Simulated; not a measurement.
# Simulated STM of honeycomb BAs on Ti(0001), part 2 of 4

What would an STM show on honeycomb BAs on Ti(0001) at several biases?

Plane-wave DFT, PBE-D3(BJ), built-in PAW (the session's first sound run).

So far, work function, upper face (eV): step 2 (relaxing the slab) 4.49.

## Step 3: Band densities for the images

This step: plane-wave DFT, PBE-D3(BJ), built-in PAW; Tersoff-Hamann images.

In the Tersoff-Hamann model the current follows the density of the states between the Fermi level and the bias, at the tip's place. That density is a faint tail, so the mesh is dense, empty bands are added and converged tightly, and narrow windows give the spectrum.

input.yaml

```yaml
crystal:
  lattice:
    - [5.8716522377, 0.0, 0.0]
    - [-2.9358261188, 5.085, 0.0]
    - [0.0, 0.0, 26.3269]
  atoms:
    - { symbol: Ti, position: [0.1666666667, 0.3333333333, 0.322863687] }
    - { symbol: Ti, position: [0.1666666667, 0.8333333333, 0.322863687] }
    - { symbol: Ti, position: [0.6666666667, 0.3333333333, 0.322863687] }
    - { symbol: Ti, position: [0.6666666667, 0.8333333333, 0.322863687] }
    - { symbol: Ti, position: [0.0, 0.0, 0.4118335239] }
    - { symbol: Ti, position: [0.0, 0.5, 0.4118335239] }
    - { symbol: Ti, position: [0.5, 0.0, 0.4118335239] }
    - { symbol: Ti, position: [0.5, 0.5, 0.4118335239] }
    - { symbol: Ti, position: [0.1703961585, 0.3312142662, 0.4996441417] }
    - { symbol: Ti, position: [0.1666666667, 0.8333333333, 0.4979388815] }
    - { symbol: Ti, position: [0.6687857338, 0.3391818922, 0.4996441417] }
    - { symbol: Ti, position: [0.6608181078, 0.8296038415, 0.4996441417] }
    - { symbol: Ti, position: [-0.0096040175, -0.0059438024, 0.5831795464] }
    - { symbol: Ti, position: [0.0059438024, 0.4963397849, 0.5831795464] }
    - { symbol: Ti, position: [0.5036602151, 0.0096040175, 0.5831795464] }
    - { symbol: Ti, position: [0.5, 0.5, 0.590292649] }
    - { symbol: As, position: [0.5, 0.5, 0.6948901013] }
    - { symbol: As, position: [0.8333333333, 0.1666666667, 0.6683386513] }
    - { symbol: As, position: [0.1666666667, 0.8333333333, 0.6696031522] }
    - { symbol: B, position: [0.4974801404, 0.7955405811, 0.6523382482] }
    - { symbol: B, position: [0.7980604407, 0.5025198596, 0.6523382482] }
    - { symbol: B, position: [0.2044594189, 0.2019395593, 0.6523382482] }
kpoints:
  mp_grid: { grid: [12, 12, 1] }
hamiltonian:
  xc: pbe
  dispersion: d3bj
scf:
  occupations: { method: fermi_dirac, width: 0.05 }
  convergence: { dr2_threshold: 1.0e-09 }
  n_extra_bands: 41
efield:
  axis: 3
  dipole_correction: true
  ramp_position: 0.97
  ramp_width: 0.06
output:
  band_densities:
    - { e_range: [-0.3, 0] }
    - { e_range: [-1.0, 0] }
    - { e_range: [-2.0, 0] }
    - { e_range: [0, 0.3] }
    - { e_range: [0, 1.0] }
    - { e_range: [0, 2.0] }
    - { e_range: [-2.0, -1.8] }
    - { e_range: [-1.8, -1.6] }
    - { e_range: [-1.6, -1.4] }
    - { e_range: [-1.4, -1.2] }
    - { e_range: [-1.2, -1.0] }
    - { e_range: [-1.0, -0.8] }
    - { e_range: [-0.8, -0.6] }
    - { e_range: [-0.6, -0.4] }
    - { e_range: [-0.4, -0.2] }
    - { e_range: [-0.2, 0.0] }
    - { e_range: [0.0, 0.2] }
    - { e_range: [0.2, 0.4] }
    - { e_range: [0.4, 0.6] }
    - { e_range: [0.6, 0.8] }
    - { e_range: [0.8, 1.0] }
    - { e_range: [1.0, 1.2] }
    - { e_range: [1.2, 1.4] }
    - { e_range: [1.4, 1.6] }
    - { e_range: [1.6, 1.8] }
    - { e_range: [1.8, 2.0] }
  band_residual_tolerance: 0.0001
  dos: { projected: true, e_range: [-5, 4] }
  write_potential: true
  write_density: true
  volumetric_format: npy
```

On the command line:

```
$ dft run input.yaml --threads 4 --pin off --max-ram 12288MiB --backend cpu --events-out ev --progress --plain --runs-dir out
```

Numbers of over 12 decimals in the logs are rounded to 6 here.

The program printed:

```text
[...]
Crystal: 22 atoms, lattice volume = 786.052 Å³
Basis set: ecut = 420 eV, 15267 PW (Γ)
Bands: 164, of which v1, the nominal top of the filled ones, is band 123 counted from 1 (122 counted from 0)
Symmetry: 3 space group operations
[...]
k-points: 26 of 144 (time reversal used)
[...]
SCF iter   1: F=—  HF=-55036.911226 eV  |F-HF|=—  |Δ(HF+E_count)|=         —  Δρ=4.98e-3  dr2=1.15e0  ethr=1.77e-3  p=-0.096 e·Å  D=-2.21e-2 V/Å  ΔV_dip=0.58 eV  dr2_dipole=5.90e-1  V_vac-E_F(+/−)=4.66/4.08 eV  ⟨swp⟩=8.9  Hψ=19238  notcnv=0  defer=119
[...]
SCF iter  11: F=-55036.874866 eV  HF=-55036.874866 eV  |F-HF|=1.79e-9  |Δ(HF+E_count)|=   1.88e-8  Δρ=3.49e-7  dr2=7.21e-10  ethr=1.00e-12  p=-0.001 e·Å  D=-1.66e-4 V/Å  ΔV_dip=0.00 eV  dr2_dipole=8.59e-12  V_vac-E_F(+/−)=4.47/4.47 eV  ⟨swp⟩=19.2  Hψ=16196  notcnv=0
SCF 1 converged in 11 iterations: F = -55036.874866 eV  dr2 = 7.21e-10
[...]
NSCF: frozen V_eff on 26 k-points
efield: sawtooth ramp at fractional position 0.9700 (kept from the solve that this one continues, or follows in the run), width 0.0600; the density the first Hamiltonian is built on has a dipole p = -0.001 e·Å; the dipole correction subtracts the counter field D = -1.66e-4 V/Å, which shifts the + side's vacuum level by +0.00 eV against the − side's; the planar-averaged density in the ramp window peaks in size at 3.7e-6 e/Å³
WARN: The output density's exchange-correlation potential varies sharply where the density is thin. Do not read a vacuum level from v_tot or v_xc, or from such a field of the output density. On a cell that repeats whose density bears no net charge and no dipole along the vacuum's axis use v_es (v_loc + v_h of the components); under efield.dipole_correction with no amplitude use v_es + v_field, which holds any externa [...]
SCF converged after 11 iterations
Free energy (F): -55036.874866 eV
[...]
Internal energy: -55036.660905 eV  (E = F + TS)
E sigma→0 (E₀):  -55036.767886 eV
Entropy (-TS):   -0.213960 eV (-9.725 meV/atom)
Fermi energy:    3.493144 eV
Dipole field:    D = -0.000168 V/Å  (p = -0.000731 e·Å, saw-weighted, corrected)
Work function:   Φ+ = 4.4741 eV   Φ− = 4.4697 eV
[...]
--- Band table (eV; the first three rows and the last of 26) ---
  k-point 0: bands = [... 119 lower, 3.7523, 3.7656, 3.7656, 3.8173, 4.0139, 4.0864, 4.1626, 4.1626, ... 37 higher]
  k-point 1: bands = [... 119 lower, 3.7351, 3.7439, 3.7472, 3.7816, 3.9335, 4.0530, 4.1219, 4.1413, ... 37 higher]
  k-point 2: bands = [... 119 lower, 3.6700, 3.6802, 3.6864, 3.6925, 3.7811, 3.9410, 4.0022, 4.0082, ... 37 higher]
  k-point 25: bands = [... 119 lower, 3.0279, 3.0459, 3.1117, 3.1394, 3.2108, 3.2172, 3.4344, 3.5362, ... 37 higher]
--- Band densities, each state counted as filled ---
  window                                       electrons  max residual (eV)  cut levels
  e_range: [-0.3, 0]                            6.305556             3.8e-6           0
  e_range: [-1, 0]                             24.250000             3.8e-6           0
  e_range: [-2, 0]                             46.763889             3.8e-6           0
  e_range: [0, 0.3]                             9.583333             4.6e-5           0
  e_range: [0, 1]                              33.611111             4.9e-5           0
  e_range: [0, 2]                              60.777778             3.3e-6           0
  e_range: [-2, -1.8]                           4.597222             1.4e-6           0
  e_range: [-1.8, -1.6]                         5.486111             1.4e-6           0
  e_range: [-1.6, -1.4]                         3.763889             1.4e-6           0
  e_range: [-1.4, -1.2]                         3.916667             1.3e-6           0
  e_range: [-1.2, -1]                           4.750000             1.4e-6           0
  e_range: [-1, -0.8]                           4.986111             1.6e-6           0
  e_range: [-0.8, -0.6]                         5.777778             1.3e-6           0
  e_range: [-0.6, -0.4]                         5.263889             1.3e-6           0
  e_range: [-0.4, -0.2]                         3.555556             2.1e-6           0
  e_range: [-0.2, 0]                            4.666667             3.8e-6           0
  e_range: [0, 0.2]                             5.958333             4.0e-5           0
  e_range: [0.2, 0.4]                           6.625000             4.6e-5           0
  e_range: [0.4, 0.6]                           5.541667             4.9e-5           0
  e_range: [0.6, 0.8]                           7.527778             3.1e-5           0
  e_range: [0.8, 1]                             7.958333             3.0e-5           0
  e_range: [1, 1.2]                             6.083333             3.4e-5           0
  e_range: [1.2, 1.4]                           5.472222             3.0e-5           0
  e_range: [1.4, 1.6]                           5.777778             3.2e-5           0
  e_range: [1.6, 1.8]                           4.097222             1.2e-6           0
  e_range: [1.8, 2]                             5.736111             1.2e-6           0
```

The job ended after 7.1 min (4 threads of Arm Neoverse V1, shared host; peak memory 5.1 GiB; 28 min of CPU time).

In the SCF lines HF is the Harris–Foulkes energy and dr2 the Hartree energy of the density residual, in eV; the loop may stop once dr2 is under the threshold and the program's other checks hold. Hψ counts applications of the Hamiltonian.

Numbers from this step:

- energy at zero smearing: -55036.7679 eV
- work function, upper face: 4.474 eV
- dipole along the normal: -7.31e-4 e·Å
- decay constant at -0.3 V: 1.214 Å⁻¹
- decay constant at -1 V: 1.277 Å⁻¹
- decay constant at -2 V: 1.357 Å⁻¹
- decay constant at +0.3 V: 1.147 Å⁻¹
- decay constant at +1 V: 1.083 Å⁻¹
- decay constant at +2 V: 0.9063 Å⁻¹

Tip height over the top atom over a1 and a2. Constant current at the density 1.032e-04 e/Å^3, sample bias +1 V.

Values in Å, 12 rows by 16 columns, each cell a mean:
```
2.38 2.44 2.49 2.53 2.52 2.48 2.41 2.33 2.27 2.29 2.33 2.37 2.39 2.38 2.36 2.35
2.45 2.51 2.55 2.56 2.52 2.45 2.36 2.28 2.26 2.31 2.37 2.40 2.40 2.38 2.37 2.39
2.48 2.53 2.55 2.54 2.47 2.39 2.33 2.33 2.41 2.48 2.52 2.52 2.48 2.42 2.39 2.41
2.44 2.48 2.48 2.45 2.40 2.40 2.45 2.55 2.65 2.69 2.69 2.65 2.54 2.44 2.37 2.39
2.38 2.40 2.40 2.39 2.42 2.51 2.63 2.73 2.79 2.80 2.76 2.68 2.53 2.38 2.31 2.32
2.33 2.35 2.36 2.40 2.51 2.64 2.75 2.82 2.86 2.83 2.76 2.64 2.45 2.30 2.25 2.28
2.36 2.36 2.38 2.45 2.58 2.70 2.79 2.83 2.82 2.76 2.65 2.51 2.34 2.28 2.30 2.34
2.42 2.39 2.39 2.45 2.57 2.67 2.73 2.75 2.71 2.62 2.51 2.40 2.35 2.37 2.41 2.43
2.44 2.38 2.35 2.39 2.49 2.57 2.60 2.60 2.54 2.47 2.40 2.39 2.43 2.48 2.50 2.49
2.40 2.32 2.27 2.29 2.36 2.42 2.44 2.43 2.39 2.37 2.40 2.45 2.51 2.54 2.53 2.49
2.34 2.28 2.26 2.30 2.36 2.39 2.39 2.37 2.35 2.37 2.41 2.47 2.51 2.52 2.49 2.44
2.32 2.32 2.36 2.41 2.44 2.44 2.41 2.37 2.33 2.35 2.39 2.44 2.46 2.46 2.42 2.37
```
Columns: a1 from 0 to 0.95; rows upwards: a2 from 0 to 0.95.

Tip height over the top atom over a1 and a2. Constant current at the density 3.023e-05 e/Å^3, sample bias +2 V.

Values in Å, 12 rows by 16 columns, each cell a mean:
```
3.93 3.93 3.94 3.94 3.94 3.94 3.93 3.93 3.93 3.94 3.95 3.96 3.96 3.96 3.95 3.94
3.94 3.94 3.94 3.94 3.94 3.94 3.94 3.95 3.96 3.98 4.00 4.00 4.00 3.98 3.97 3.95
3.94 3.94 3.94 3.94 3.94 3.95 3.97 3.99 4.02 4.04 4.06 4.05 4.03 4.01 3.98 3.96
3.94 3.93 3.94 3.95 3.97 4.00 4.03 4.07 4.10 4.12 4.12 4.10 4.06 4.02 3.98 3.96
3.93 3.93 3.94 3.97 4.01 4.05 4.09 4.13 4.16 4.16 4.14 4.11 4.06 4.01 3.97 3.94
3.93 3.94 3.96 3.99 4.05 4.09 4.14 4.17 4.18 4.17 4.14 4.10 4.04 3.99 3.95 3.93
3.93 3.95 3.98 4.02 4.07 4.12 4.15 4.17 4.17 4.14 4.10 4.05 4.00 3.96 3.94 3.93
3.94 3.96 3.99 4.03 4.07 4.11 4.13 4.14 4.12 4.09 4.05 4.01 3.97 3.94 3.93 3.93
3.95 3.96 3.98 4.01 4.05 4.07 4.09 4.08 4.06 4.03 4.00 3.97 3.95 3.94 3.94 3.94
3.94 3.95 3.96 3.98 4.01 4.02 4.02 4.01 3.99 3.97 3.95 3.94 3.94 3.94 3.94 3.94
3.93 3.93 3.94 3.96 3.97 3.98 3.97 3.96 3.95 3.94 3.94 3.94 3.94 3.94 3.94 3.93
3.93 3.93 3.93 3.94 3.95 3.95 3.94 3.93 3.93 3.93 3.93 3.94 3.94 3.94 3.94 3.93
```
Columns: a1 from 0 to 0.95; rows upwards: a2 from 0 to 0.95.

Tip height over the top atom over a1 and a2. Constant current at the density 9.420e-05 e/Å^3, sample bias -1 V.

Ten even steps from '_' (1.68 Å) to '@' (3.09 Å):
```
..::------------::..______..::::::..____
::----======----::______::::----::......
----========--::......--========--::::::
----======----::::--==++******++==----::
----====--------==++**########**++==----
--------------==++####%%%%%%####**==----
::------::--==**##%%%%@@@@%%%%##**==--::
::::::::--==**##%%@@@@@@@@@@%%##++==::..
......::--++##%%@@@@@@@@@@@@%%##++--..__
____..::==**##%%@@@@@@@@@@%%##**==..____
____..--++##%%@@@@@@@@@@@@%%##++--______
....::==**##%%@@@@@@@@@@%%##**==::______
..::--==**##%%%%@@@@%%%%##**==::........
::::--==**####%%%%%%####**==--::::::::::
::::::==++**########**++==--::::::::::::
::..::--==++++****++==--::::::::::::::::
..____..--========--::......::::::::::::
______..::--------::..__....::::::::::..
______..::----::::..______..::::::::..__
__..::::--------::..______..::::::....__
```
Columns: a1 from 0 to 0.95; rows upwards: a2 from 0 to 0.95.

Tip height over the top atom over a1 and a2. Constant current at the density 3.189e-04 e/Å^3, sample bias -2 V.

Values in Å, 12 rows by 16 columns, each cell a mean:
```
1.96 2.08 2.18 2.24 2.23 2.16 2.03 1.85 1.72 1.84 2.00 2.10 2.13 2.08 1.98 1.91
2.12 2.21 2.27 2.29 2.24 2.14 2.00 1.90 2.00 2.18 2.30 2.35 2.32 2.22 2.10 2.05
2.18 2.24 2.27 2.25 2.18 2.12 2.14 2.28 2.49 2.60 2.65 2.64 2.54 2.40 2.23 2.15
2.12 2.16 2.17 2.15 2.18 2.33 2.53 2.70 2.83 2.88 2.88 2.82 2.67 2.47 2.24 2.11
1.96 2.01 2.05 2.15 2.38 2.61 2.79 2.92 3.00 3.00 2.96 2.86 2.67 2.41 2.10 1.94
1.82 1.91 2.06 2.30 2.60 2.80 2.94 3.03 3.06 3.03 2.96 2.82 2.56 2.22 1.86 1.75
1.92 2.01 2.21 2.47 2.73 2.88 2.98 3.03 3.02 2.96 2.83 2.64 2.31 1.98 1.82 1.85
2.06 2.11 2.28 2.51 2.73 2.85 2.92 2.94 2.89 2.78 2.61 2.38 2.11 2.02 2.03 2.05
2.12 2.11 2.23 2.43 2.63 2.73 2.77 2.75 2.66 2.51 2.32 2.16 2.11 2.15 2.18 2.17
2.04 1.94 2.00 2.19 2.38 2.46 2.47 2.41 2.28 2.14 2.08 2.12 2.19 2.23 2.22 2.16
1.88 1.76 1.83 2.01 2.17 2.21 2.19 2.10 1.98 1.95 2.03 2.12 2.20 2.21 2.16 2.06
1.79 1.83 1.96 2.09 2.16 2.14 2.07 1.94 1.82 1.86 1.98 2.09 2.14 2.12 2.05 1.92
```
Columns: a1 from 0 to 0.95; rows upwards: a2 from 0 to 0.95.

Density over a1 and a2. Constant height 4 Å over the top atom, sample bias +2 V.

Ten even steps from '_' (2.65 × 1e-5 e/Å³) to '@' (4.37 × 1e-5 e/Å³):
```
________________________________________
__________________________........______
______________________....::::::....____
__________________....::------::::....__
______________....::--========--::::..__
____________..::--==++++****++==--::..__
__________..::--==++**######**==--::..__
________..::--==**##%%%%%%##**==--..____
________..::==**##%%@@@@%%##++==::..____
______..::--++##%%@@@@@@%%**++--..______
______..::==**##%%@@@@%%##++==::..______
____..::--==**##%%%%%%##**==--..________
____..::--==++**######**==--::..________
____..::--==++++****++==--::..__________
____....::--========--::::..____________
______....::------::::....______________
________....::::::....__________________
__________........______________________
________________________________________
________________________________________
```
Columns: a1 from 0 to 0.95; rows upwards: a2 from 0 to 0.95.

Local density of states 4 A over the top atom against energy, zero at the Fermi level; values in e/(Å³ eV):

```tsv
energy (eV)	mean over the cell	over As (atom 17)	over B (atom 20)	over Ti (atom 13)
-1.90	5.8e-6	2.0e-5	4.8e-6	2.0e-6
-1.70	4.7e-6	1.7e-5	3.6e-6	1.5e-6
-1.50	2.1e-6	7.5e-6	1.5e-6	7.2e-7
-1.30	1.0e-6	3.8e-6	6.5e-7	3.4e-7
-1.10	3.4e-6	1.5e-5	2.5e-6	7.1e-7
-0.90	2.5e-6	1.0e-5	2.0e-6	6.9e-7
-0.70	2.9e-6	1.1e-5	2.4e-6	7.4e-7
-0.50	2.6e-6	9.0e-6	2.3e-6	9.7e-7
-0.30	1.1e-6	3.0e-6	8.8e-7	6.6e-7
-0.10	1.2e-6	1.9e-6	1.0e-6	9.8e-7
0.10	2.3e-6	2.7e-6	2.0e-6	2.1e-6
0.30	2.8e-6	7.3e-6	2.2e-6	1.7e-6
0.50	4.1e-6	6.5e-6	3.6e-6	3.5e-6
0.70	4.8e-6	6.8e-6	4.5e-6	4.2e-6
0.90	6.1e-6	7.0e-6	5.8e-6	5.9e-6
1.10	3.4e-6	3.5e-6	3.3e-6	3.5e-6
1.30	6.3e-6	9.2e-6	6.2e-6	5.5e-6
1.50	1.1e-5	1.5e-5	1.0e-5	1.0e-5
1.70	1.7e-5	2.3e-5	1.5e-5	1.5e-5
1.90	9.4e-5	1.4e-4	9.1e-5	8.1e-5
```

States from 0 to 1 eV. Planar mean of the window's density against height over the top atom:

```tsv
height over the top atom (Å)	planar mean of the window's density (e/Å³)
1.50	9.3e-4
1.75	5.3e-4
2.00	3.1e-4
2.25	1.8e-4
2.50	1.0e-4
2.75	6.0e-5
3.00	3.5e-5
3.25	2.0e-5
3.50	1.2e-5
3.75	6.9e-6
4.00	4.0e-6
4.25	2.3e-6
4.50	1.4e-6
4.75	7.9e-7
5.00	4.6e-7
5.25	2.7e-7
5.50	1.6e-7
5.75	9.2e-8
6.00	5.4e-8
6.25	3.2e-8
6.50	1.9e-8
6.75	1.2e-8
```

Projected DOS per atom over height of the atomic layer and energy from the Fermi level. Layers: Ti4 Ti4 Ti4 Ti4 B3As As As from below.

Ten even steps from '0' (0.06 states/eV) to '9' (2.93 states/eV), each cell a mean:
```
6325000
6435000
5545000
4565000
7876000
7455000
9544000
7322000
4445010
5553000
4333010
2344111
3444012
2332112
1221111
1111111
0001222
0000122
0000111
0000112
0000111
0000111
```
Columns: height of the atomic layer (Å) from 8.5 to 18.3 (not evenly spaced); rows upwards: energy from the Fermi level (eV) from -4.97 to 2.31.

Band density in the ca plane at fractional y = 0.496, with atoms of Ti and As and B within 0.2 Å of it.

Ten steps, logarithmic in the rise over the least value, from '0' (0.00 Å⁻³) to '9' (0.16 Å⁻³), each cell a mean:
```
66555689865443334579853222210000000000000000
66555567654444334457643333321000000000000000
76544445544444443344333324421000000000000000
77544334444445543333333423321100000000000000
77544444444445544333333322222100000000000000
66554456554444443346643211222110000000000000
66555678765443333458864211111110000000000000
66555799975443333458974111100111000000000000
66555689865443333458974211101111000000000000
66555567654444433346764211111110000000000000
76544445444445543345554321111110000000000000
77544334444445543334544321100000000000000000
77544444444445543334544321000000000000000000
66554456554444333345654321000000000000000000
66555678765443333458764221000000000000000000
66555799975543334579864221100000000000000000
```
Columns run along c (16.0 Å, from fractional 0.32 to 0.93 of the cell), rows up along a (5.9 Å). Atoms in or near the plane, at fractional coordinates: Ti at (0.41, 0.00), Ti at (0.41, 0.50), Ti at (0.58, 0.01), Ti at (0.59, 0.50), As at (0.69, 0.50), B at (0.65, 0.80).

Band density in the ca plane at fractional y = 0.496, with atoms of Ti and As and B within 0.2 Å of it.

Ten steps, logarithmic in the rise over the least value, from '0' (-0.01 Å⁻³) to '9' (0.64 Å⁻³), each cell a mean:
```
55789865555666679864333322111111111111111111
44577654555655557654434432111111111111111111
44555544455554444445544432211111111111111111
44555444456544444445544432211111111111111111
44555444456544444444444332222111111111111111
44566544556654446654333333332211111111111111
45688755566655558864323323443211111111111111
55799865566665568985323200443211111111111111
45789865566665558975323222443211111111111111
45577655556655456764322223432211111111111111
44555544455554445554322222222111111111111111
44555444456544445554322222221111111111111111
44555444455544445544322111111111111111111111
44566554455555456654322211111111111111111111
55688755555555568864322211111111111111111111
55799865555666689975322221111111111111111111
```
Columns run along c (16.0 Å, from fractional 0.36 to 0.96 of the cell), rows up along a (5.9 Å). Atoms in or near the plane, at fractional coordinates: Ti at (0.41, 0.00), Ti at (0.41, 0.50), Ti at (0.58, 0.01), Ti at (0.59, 0.50), As at (0.69, 0.50), B at (0.65, 0.80).

(Continued in part 3 of 4.)

[Logs are printed without paths, hosts, clocks, repeated set-up lines and the standing remarks that a program may print on its own settings, such as how far it seeks lower states.]

[Hosts, paths, dates, database ids (printed as entryN), source tags and the programs' standing remarks are cut or masked in the printed files.]
